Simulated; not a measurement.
# Ta(100) / 4 layers CaO / Ta(100): current against voltage, part 2 of 2

How does Ta(100) / 4 layers CaO / Ta(100) conduct as the bias rises, and where does the voltage fall?

unnamed code; plane-wave DFT, PBE+D3(BJ), PAW files; relaxation of a short slab with its lowest layers held; PAW set soft_1 (the session's first sound run).

So far. Step 2 (Relaxation of a short slab): The largest force component on a free atom ends at 0.019 eV/Å, under the tolerance of 0.03, after 7 steps.

### 3. The bias sweep

Bulk layers are now laid under and over the relaxed middle, so that the leads repeat exactly. The density is solved on a 6×6 mesh with one point along the slab's normal, since vacuum closes the cell; the transmission takes a finer 16×16 mesh, because tunnelling weighs small parts of the zone. The current is taken at 300 K, and the energy step of 0.036 eV resolves that Fermi function; the density is filled with the wider smearing of 0.1 eV, which the coarser mesh needs. The outer part of each lead acts as a reservoir.

This step: plane-wave DFT, PBE, PAW files; density and current solved under bias between two reservoirs (Landauer), middle relaxed in a short slab, bulk layers laid on; PAW set soft_1.

System of this step: Ta(100) / 4 layers CaO / Ta(100). The cell holds 37 atoms: 29 Ta, 4 O and 4 Ca. Its edges and angles: a = 3.303 Å, b = 3.303 Å, c = 69.988 Å, α = 90.0°, β = 90.0°, γ = 90.0°. It derives from CaO and Ta. Regions: left lead, 15 atoms (15 Ta); barrier, 8 atoms (4 O and 4 Ca); right lead, 14 atoms (14 Ta). Vacuum lies along c.

File input.yaml:

```yaml
crystal:
  lattice:
    - [3.30256, 0.0, 0.0]
    - [0.0, 3.30256, 0.0]
    - [0.0, 0.0, 69.9876791023]
  atoms:
    - { symbol: Ta, position: [0.0, 0.0, 0.1000176044] }
    - { symbol: Ta, position: [0.5, 0.5, 0.1236114715] }
    - { symbol: Ta, position: [0.0, 0.0, 0.1472053386] }
    - { symbol: Ta, position: [0.5, 0.5, 0.1707992057] }
    - { symbol: Ta, position: [0.0, 0.0, 0.1943930728] }
    - { symbol: Ta, position: [0.5, 0.5, 0.2179869399] }
    - { symbol: Ta, position: [0.0, 0.0, 0.241580807] }
    - { symbol: Ta, position: [0.5, 0.5, 0.2651746741] }
    - { symbol: Ta, position: [0.0, 0.0, 0.2887685413] }
    - { symbol: Ta, position: [0.5, 0.5, 0.3123624084] }
    - { symbol: Ta, position: [0.0, 0.0, 0.3359562755] }
    - { symbol: Ta, position: [0.5, 0.5, 0.3595501426] }
    - { symbol: Ta, position: [0.0, 0.0, 0.3831440097] }
    - { symbol: Ta, position: [0.5, 0.5, 0.4066915711] }
    - { symbol: Ta, position: [0.0, 0.0, 0.4283211713] }
    - { symbol: O, position: [0.0, 0.0, 0.4595516927] }
    - { symbol: Ca, position: [0.5, 0.5, 0.4600617378] }
    - { symbol: O, position: [0.5, 0.5, 0.4945374966] }
    - { symbol: Ca, position: [0.0, 0.0, 0.4945530446] }
    - { symbol: O, position: [0.0, 0.0, 0.5289141551] }
    - { symbol: Ca, position: [0.5, 0.5, 0.5289208439] }
    - { symbol: O, position: [0.5, 0.5, 0.5638994239] }
    - { symbol: Ca, position: [0.0, 0.0, 0.5633750607] }
    - { symbol: Ta, position: [0.5, 0.5, 0.5950712929] }
    - { symbol: Ta, position: [0.0, 0.0, 0.6168559903] }
    - { symbol: Ta, position: [0.5, 0.5, 0.6404498574] }
    - { symbol: Ta, position: [0.0, 0.0, 0.6640437245] }
    - { symbol: Ta, position: [0.5, 0.5, 0.6876375916] }
    - { symbol: Ta, position: [0.0, 0.0, 0.7112314587] }
    - { symbol: Ta, position: [0.5, 0.5, 0.7348253259] }
    - { symbol: Ta, position: [0.0, 0.0, 0.758419193] }
    - { symbol: Ta, position: [0.5, 0.5, 0.7820130601] }
    - { symbol: Ta, position: [0.0, 0.0, 0.8056069272] }
    - { symbol: Ta, position: [0.5, 0.5, 0.8292007943] }
    - { symbol: Ta, position: [0.0, 0.0, 0.8527946614] }
    - { symbol: Ta, position: [0.5, 0.5, 0.8763885285] }
    - { symbol: Ta, position: [0.0, 0.0, 0.8999823956] }
kpoints:
  mp_grid: { grid: [6, 6, 1] }
hamiltonian:
  xc: pbe
  pseudopotentials: { kind: paw, paw: { folder: soft_1 } }
scf:
  occupations: { method: fermi_dirac, width: 0.1 }
  max_iter: 80
output:
  current_voltage:
    leads: [[5, 7], [30, 32]]
    bias: [0.25, 0.5, 1.0]
    kmesh: [16, 16]
    de: 0.036
    electrode_ends: [14, 23]
  write_potential: true
  write_density: true
  volumetric_format: npy
  elf: true
```

Command:

```console
dft run input.yaml --threads 4 --pin off --max-ram 15360MiB --backend cpu --events-out ev --progress --plain --runs-dir out
```

Numbers of over 12 decimals in the logs are rounded to 6 here.

What it wrote:

```text
[...]
Crystal: 37 atoms, lattice volume = 763.349 Å³
Basis set: ecut = 420 eV, 15065 PW (Γ)
Bands: 265, of which v1, the nominal top of the filled ones, is band 221 counted from 1 (220 counted from 0)
Symmetry: 8 space group operations
[...]
k-points: 10 of 36
[...]
SCF iter   1: F=—  HF=-297626.531736 eV  |F-HF|=—  |Δ(HF+E_count)|=         —  Δρ=7.06e-2  dr2=7.13e2  ethr=3.10e-3  ⟨swp⟩=14.1  Hψ=15398  notcnv=0  defer=16
[...]
SCF iter  15: F=-297609.008081 eV  HF=-297609.008081 eV  |F-HF|=5.04e-8  |Δ(HF+E_count)|=   8.07e-8  Δρ=2.15e-6  dr2=6.45e-8  ethr=2.27e-11  ⟨swp⟩=21.4  Hψ=12989  notcnv=0
SCF 1 converged in 15 iterations: F = -297609.008081 eV  dr2 = 6.45e-8
[...]
bias +0 V, iteration  1: dr2 4.53e-1 eV, mean Fermi level 13.7059 eV
bias +0 V, iteration  2: dr2 8.50e-3 eV, mean Fermi level 13.7038 eV
bias +0 V, iteration  3: dr2 9.15e-4 eV, mean Fermi level 13.7046 eV
bias +0 V, iteration  4: dr2 3.05e-4 eV, mean Fermi level 13.7046 eV
bias +0 V, iteration  5: dr2 2.79e-5 eV, mean Fermi level 13.7046 eV
bias +0 V, iteration  6: dr2 4.87e-6 eV, mean Fermi level 13.7046 eV
bias +0 V, iteration  7: dr2 1.36e-7 eV, mean Fermi level 13.7046 eV
bias +0 V, iteration  8: dr2 1.25e-8 eV, mean Fermi level 13.7046 eV
bias +0.25 V, iteration  1: dr2 4.22e2 eV, mean Fermi level 13.7087 eV
bias +0.25 V, iteration  2: dr2 5.89e1 eV, mean Fermi level 13.7018 eV
bias +0.25 V, iteration  3: dr2 8.93e-2 eV, mean Fermi level 13.7036 eV
bias +0.25 V, iteration  4: dr2 5.50e-4 eV, mean Fermi level 13.7033 eV
bias +0.25 V, iteration  5: dr2 5.74e-5 eV, mean Fermi level 13.7032 eV
bias +0.25 V, iteration  6: dr2 2.30e-5 eV, mean Fermi level 13.7032 eV
bias +0.25 V, iteration  7: dr2 3.35e-6 eV, mean Fermi level 13.7032 eV
bias +0.25 V, iteration  8: dr2 5.04e-7 eV, mean Fermi level 13.7032 eV
bias +0.25 V, iteration  9: dr2 1.77e-7 eV, mean Fermi level 13.7032 eV
bias +0.25 V, iteration 10: dr2 7.06e-8 eV, mean Fermi level 13.7032 eV
bias +0.5 V, iteration  1: dr2 4.77e-2 eV, mean Fermi level 13.7007 eV
bias +0.5 V, iteration  2: dr2 2.38e-3 eV, mean Fermi level 13.6986 eV
bias +0.5 V, iteration  3: dr2 2.66e-4 eV, mean Fermi level 13.6974 eV
bias +0.5 V, iteration  4: dr2 1.63e-4 eV, mean Fermi level 13.6971 eV
bias +0.5 V, iteration  5: dr2 7.68e-5 eV, mean Fermi level 13.6970 eV
bias +0.5 V, iteration  6: dr2 1.08e-5 eV, mean Fermi level 13.6969 eV
bias +0.5 V, iteration  7: dr2 7.21e-7 eV, mean Fermi level 13.6969 eV
bias +0.5 V, iteration  8: dr2 2.02e-7 eV, mean Fermi level 13.6969 eV
bias +0.5 V, iteration  9: dr2 2.31e-8 eV, mean Fermi level 13.6969 eV
bias +1 V, iteration  1: dr2 1.22e-2 eV, mean Fermi level 13.6889 eV
bias +1 V, iteration  2: dr2 4.75e-4 eV, mean Fermi level 13.6881 eV
bias +1 V, iteration  3: dr2 3.16e-5 eV, mean Fermi level 13.6880 eV
bias +1 V, iteration  4: dr2 8.86e-6 eV, mean Fermi level 13.6878 eV
bias +1 V, iteration  5: dr2 4.41e-6 eV, mean Fermi level 13.6877 eV
bias +1 V, iteration  6: dr2 1.78e-6 eV, mean Fermi level 13.6876 eV
bias +1 V, iteration  7: dr2 5.02e-7 eV, mean Fermi level 13.6876 eV
bias +1 V, iteration  8: dr2 1.54e-7 eV, mean Fermi level 13.6876 eV
bias +1 V, iteration  9: dr2 3.57e-8 eV, mean Fermi level 13.6876 eV
transmission: 230 of 2295 steps passed
transmission: 459 of 2295 steps passed
[...]
transmission: 2295 of 2295 steps passed
[...]
SCF converged after 15 iterations
Free energy (F): -297609.008081 eV
[...]
Internal energy: -297607.699518 eV  (E = F + TS)
E sigma→0 (E₀):  -297608.353800 eV
Entropy (-TS):   -1.308563 eV (-35.367 meV/atom)
Fermi energy:    13.698173 eV
[...]
--- Band table (eV; the first three rows and the last of 10) ---
  k-point 0: bands = [... 217 lower, 14.4305, 14.4305, 14.4312, 14.4312, 14.4675, 14.4675, 14.5012, 14.5142, ... 40 higher]
  k-point 1: bands = [... 217 lower, 14.0938, 14.1063, 14.1351, 14.2682, 14.2826, 14.3321, 14.4284, 14.4438, ... 40 higher]
  k-point 2: bands = [... 217 lower, 13.7797, 13.8486, 13.9059, 13.9340, 13.9372, 13.9490, 13.9519, 14.0347, ... 40 higher]
  k-point 9: bands = [... 217 lower, 13.5703, 13.5703, 13.8614, 13.8614, 14.0152, 14.0152, 14.2609, 14.2609, ... 40 higher]
--- Current–voltage curve ---
  leads      : [5, 7] from 7.00 to 28.46 and [30, 32] from 43.17 to 62.99 Å, reservoirs outside 20.66 and 50.38
  electrodes : end at 29.98 and 41.65 Å
  density    : 406 bands, filled at a thermal energy of 1.000e-1 eV; current at 300 K
  bias (V)   current (A)   every other point   every other energy   edges, levels   drop (V)   electrons moved   misfit (meV)   iterations
        +0      0.0000e0            0.0000e0             0.0000e0        0.0000e0     +0.000            0.00e0           70.4   8
     +0.25     6.6346e-7           5.8185e-7            6.6355e-7      3.1097e-10     +0.247           2.75e-3           70.9   10
      +0.5     1.3286e-6           1.1145e-6            1.3276e-6       9.9052e-9     +0.496           5.70e-3           71.2   9
        +1     1.8947e-6           1.4784e-6            1.8946e-6       2.2326e-9     +0.992           1.14e-2           70.6   9
  At 0 V the conductance is 3.5474e-6 S, 3.2524e13 S/m².
```

The job ended after 38 min (4 threads of Arm Neoverse V1, shared host; peak memory 7.3 GiB; 2.3 h of CPU time).

Reading the cycles: dr2 is the Hartree energy of the density residual (eV), the measure of convergence; HF is the Harris–Foulkes estimate of the energy, which meets the free energy F at convergence.

This run has no spin polarisation although its electron count is odd.

This step gave:

| Item | Value |
| --- | --- |
| free energy | -297609.0081 eV |
| energy at zero smearing | -297608.3538 eV |
| Fermi energy | 13.70 eV |
| conductance at 0 V | 3.25e13 S/m² |
| conductance at 0 V per cell | 0.04578 G₀ |
| current at 0.25 V | 6.63e-7 A |
| voltage drop at 0.25 V | 0.2473 V |
| current at 0.5 V | 1.33e-6 A |
| voltage drop at 0.5 V | 0.4957 V |
| current at 1 V | 1.89e-6 A |
| voltage drop at 1 V | 0.9916 V |
| cell area | 10.91 Å² |
| I/V at the lowest positive bias, per cell | 0.03425 G₀ |

Cell area 10.907 Å². Table of current through one cell, I by bias:

| bias (V) | current through one cell, I (μA) |
| --- | --- |
| 0.000 | 0 |
| 0.250 | 0.663 |
| 0.500 | 1.33 |
| 1.000 | 1.89 |

Curves for up to five of the biases; the window between the two Fermi levels is ±V/2. Transmission per spin, zone mean against energy, zero at the mean Fermi level; read off at these points:

| energy (eV) | 0 V | 0.25 V | 0.5 V | 1 V |
| --- | --- | --- | --- | --- |
| -0.792 | - | - | - | 0.00234 |
| -0.720 | - | - | - | 0.00245 |
| -0.648 | - | - | - | 0.00175 |
| -0.612 | - | - | - | 0.00207 |
| -0.540 | - | - | 0.00407 | 0.00305 |
| -0.468 | - | - | 0.00493 | 0.00520 |
| -0.396 | - | 0.00667 | 0.00640 | 0.0114 |
| -0.360 | - | 0.00742 | 0.00718 | 0.00728 |
| -0.288 | 0.00885 | 0.00933 | 0.00931 | 0.00887 |
| -0.216 | 0.0113 | 0.0121 | 0.0136 | 0.0135 |
| -0.144 | 0.0148 | 0.0178 | 0.0165 | 0.0193 |
| -0.108 | 0.0173 | 0.0208 | 0.0180 | 0.0216 |
| -0.036 | 0.0262 | 0.0268 | 0.0248 | 0.0259 |
| 0.000 | 0.0479 | 0.0290 | 0.0290 | 0.0289 |
| 0.036 | 0.0507 | 0.0347 | 0.0340 | 0.0321 |
| 0.072 | 0.0741 | 0.0423 | 0.0400 | 0.0342 |
| 0.108 | 0.0629 | 0.0514 | 0.0453 | 0.0381 |
| 0.144 | 0.0679 | 0.0591 | 0.0533 | 0.0433 |
| 0.216 | 0.101 | 0.0762 | 0.0627 | 0.0372 |
| 0.252 | 0.136 | 0.0851 | 0.0696 | 0.0381 |
| 0.288 | 0.123 | 0.0907 | 0.0774 | 0.0310 |
| 0.360 | - | 0.102 | 0.0911 | 0.0318 |
| 0.396 | - | 0.106 | 0.0963 | 0.0318 |
| 0.468 | - | - | 0.0713 | 0.0306 |
| 0.540 | - | - | 0.0532 | 0.0284 |
| 0.612 | - | - | - | 0.0226 |
| 0.648 | - | - | - | 0.0208 |
| 0.720 | - | - | - | 0.0190 |
| 0.792 | - | - | - | 0.0174 |

The open channels of the leads at 0 V, zone mean by energy, zero at the Fermi level:

| energy (eV) | channels left | channels right |
| --- | --- | --- |
| -0.288 | 3.23 | 3.25 |
| -0.252 | 3.07 | 3.07 |
| -0.216 | 2.87 | 2.93 |
| -0.180 | 2.90 | 2.87 |
| -0.144 | 2.78 | 2.78 |
| -0.108 | 2.81 | 2.73 |
| -0.072 | 2.67 | 2.61 |
| -0.036 | 2.57 | 2.57 |
| 0.000 | 2.62 | 2.59 |
| 0.036 | 2.59 | 2.59 |
| 0.072 | 2.46 | 2.46 |
| 0.108 | 2.37 | 2.34 |
| 0.144 | 2.26 | 2.23 |
| 0.180 | 2.07 | 2.07 |
| 0.216 | 2.01 | 2.01 |
| 0.252 | 2.00 | 2.00 |
| 0.288 | 1.96 | 1.93 |

Hartree potential energy less that at 0 V, planar mean against z:

| z (Å) | 0.25 V (eV) | 0.5 V (eV) | 1 V (eV) |
| --- | --- | --- | --- |
| 2.5 | 0.0644 | 0.125 | 0.251 |
| 5.0 | 0.121 | 0.238 | 0.474 |
| 7.5 | 0.124 | 0.242 | 0.483 |
| 10.0 | 0.123 | 0.242 | 0.483 |
| 12.5 | 0.123 | 0.242 | 0.483 |
| 15.0 | 0.123 | 0.242 | 0.482 |
| 17.5 | 0.122 | 0.240 | 0.478 |
| 20.0 | 0.122 | 0.240 | 0.478 |
| 22.5 | 0.122 | 0.240 | 0.478 |
| 25.0 | 0.123 | 0.241 | 0.479 |
| 27.5 | 0.121 | 0.239 | 0.476 |
| 30.0 | 0.122 | 0.244 | 0.490 |
| 32.5 | 0.0922 | 0.204 | 0.420 |
| 35.0 | 0.0126 | 0.0694 | 0.145 |
| 37.5 | -0.0612 | -0.0801 | -0.158 |
| 40.0 | -0.111 | -0.218 | -0.431 |
| 42.5 | -0.124 | -0.252 | -0.506 |
| 45.0 | -0.124 | -0.253 | -0.509 |
| 47.5 | -0.125 | -0.256 | -0.514 |
| 50.0 | -0.125 | -0.255 | -0.513 |
| 52.5 | -0.126 | -0.257 | -0.515 |
| 55.0 | -0.126 | -0.256 | -0.514 |
| 57.5 | -0.126 | -0.257 | -0.517 |
| 60.0 | -0.126 | -0.258 | -0.517 |
| 62.5 | -0.126 | -0.258 | -0.517 |
| 65.0 | -0.126 | -0.255 | -0.508 |
| 67.5 | -0.0688 | -0.142 | -0.279 |

ELF in the ca plane at fractional y = 0.000, with atoms of Ta and O and Ca within 0.2 Å of it. It is the smooth field of the valence electrons, not physical close to the nuclei.

Ten even steps from '0' (0.03) to '9' (0.85), each cell a mean:
```
84672342484672342674762787882399996179789518
67742453367742563378731689971169982159998404
22224565322224565333211256630012310035665200
32345555543345555553332111100000000001111000
43456545654455445665442000000000000000000000
21235555422234555432221123320000000013432100
45433564235533564245521478861036751047887302
87862452487862452587851798982289994169999417
71472241571473331761672874892399996179469518
```
Columns run along c (16.0 Å, from fractional 0.33 to 0.56 of the cell), rows up along a (3.3 Å). Atoms in or near the plane, at fractional coordinates: Ta at (0.34, 0.00), Ta at (0.38, 0.00), Ta at (0.43, 0.00), O at (0.46, 0.00), Ca at (0.49, 0.00), O at (0.53, 0.00).

Valence density in the ca plane at fractional y = 0.000, with atoms of Ta and O and Ca within 0.2 Å of it. It is the smooth field of the valence electrons, not physical close to the nuclei.

Values in e/Å³, 5 rows by 16 columns, each cell a mean:
```
3.6 1.1 0.3 2.7 2.2 0.3 2.2 2.8 1.0 2.9 0.3 3.3 1.1 1.4 2.4 0.5
0.5 0.3 0.2 0.5 0.4 0.3 0.4 0.4 0.2 0.3 0.1 0.3 0.1 0.2 0.2 0.1
0.2 0.2 0.2 0.2 0.2 0.2 0.3 0.2 0.1 0.1 0.0 0.1 0.1 0.1 0.1 0.0
1.1 0.4 0.2 0.9 0.7 0.3 0.7 0.9 0.3 0.6 0.1 0.8 0.3 0.3 0.5 0.2
4.1 1.4 0.3 3.2 2.7 0.3 2.6 3.2 1.4 4.2 0.4 4.4 1.6 2.0 3.5 0.7
```
Columns run along c (16.0 Å, from fractional 0.33 to 0.56 of the cell), rows up along a (3.3 Å). Atoms in or near the plane, at fractional coordinates: Ta at (0.34, 0.00), Ta at (0.38, 0.00), Ta at (0.43, 0.00), O at (0.46, 0.00), Ca at (0.49, 0.00), O at (0.53, 0.00).

Electrostatic potential energy in the ca plane at fractional y = 0.000, with atoms of Ta and O and Ca within 0.2 Å of it. With pseudopotentials it is smooth inside the atoms' cores, unlike the true potential.

Ten even steps from '0' (-49 eV) to '9' (16 eV), each cell a mean:
```
48985101689633699610158999962003799973002699
89997545899977999854579999985336899985335899
99998888999999999988899999998778999998778999
99999999999999999999999999999999999999999999
99999999999999999999999999999999999999999999
99999889999999999998999999999889999999889999
99998767899999999876789999987557999987557899
58986213799745799731268999973114799974114799
37984001589522598510048999961002699962002699
```
Columns run along c (16.0 Å, from fractional 0.47 to 0.69 of the cell; values clipped at the 3rd and 97th percentile), rows up along a (3.3 Å). Atoms in or near the plane, at fractional coordinates: Ca at (0.49, 0.00), O at (0.53, 0.00), Ca at (0.56, 0.00), Ta at (0.62, 0.00), Ta at (0.66, 0.00).

The biased cycles converged, and the potential of a lead differs from one period to the next by at most 71 meV, more than the few hundredths of an eV wanted.

By hand: at 1 V the transmission averages 0.0247 per spin between −V/2 and V/2, so I ≈ G0 T V = 7.748×10⁻⁵ S × 0.0247 × 1 V = 1.9e-6 A, against 1.9e-6 A from the program's sum.

### 4. Differences of the sweep

This step: plane-wave DFT, PBE, PAW files; density and current solved under bias between two reservoirs (Landauer), differences of the sweep; PAW set soft_1.

Table of dI/dV by differences by bias:

| bias (V) | dI/dV by differences (G0 a cell) |
| --- | --- |
| 0.125 | 0.0343 |
| 0.375 | 0.0343 |
| 0.750 | 0.0146 |

### 5. What came out

- conductance at 0 V: 3.3e13 S/m²
- current density at 0.25 V: 6.08e12 A/m²
- current density at 0.5 V: 1.22e13 A/m²
- current density at 1 V: 1.74e13 A/m²
- voltage drop at 1 V: 0.992 V

The junction passes 1.7e13 A/m² at 1 V and has a conductance of 3.3e13 S/m² at 0 V. With 0.046 G0 per surface cell the junction is in the tunnelling regime. 99.2 % of the bias falls between the cuts in the two leads at 1 V, the rest at the reservoirs. I/V changes by a factor of 0.71 from 0.25 to 1 V: the curve is sublinear. The conductance at 0 V is 1.3 times I/V at 0.25 V: the 0 V transmission averaged over ±0.125 eV is 0.043; the step from there to 0.034 is the change of the transmission under bias. The leads' potential fails to repeat by up to 71 meV, more than the few hundredths of an eV wanted. On every other k-point the current differs by up to 22 % (at 1 V), so the mesh isn't converged. A semilocal functional makes the barrier's gap too small, which is expected to leave the current too high. Spin-orbit coupling is left out, which matters for Ta. The CaO is strained by -2.9 % in plane.

[Logs are printed without paths, hosts, clocks, repeated set-up lines and the standing remarks that a program may print on its own settings, such as how far it seeks lower states.]

[Hosts, paths, dates, database ids (printed as entryN), source tags and the programs' standing remarks are cut or masked in the printed files.]
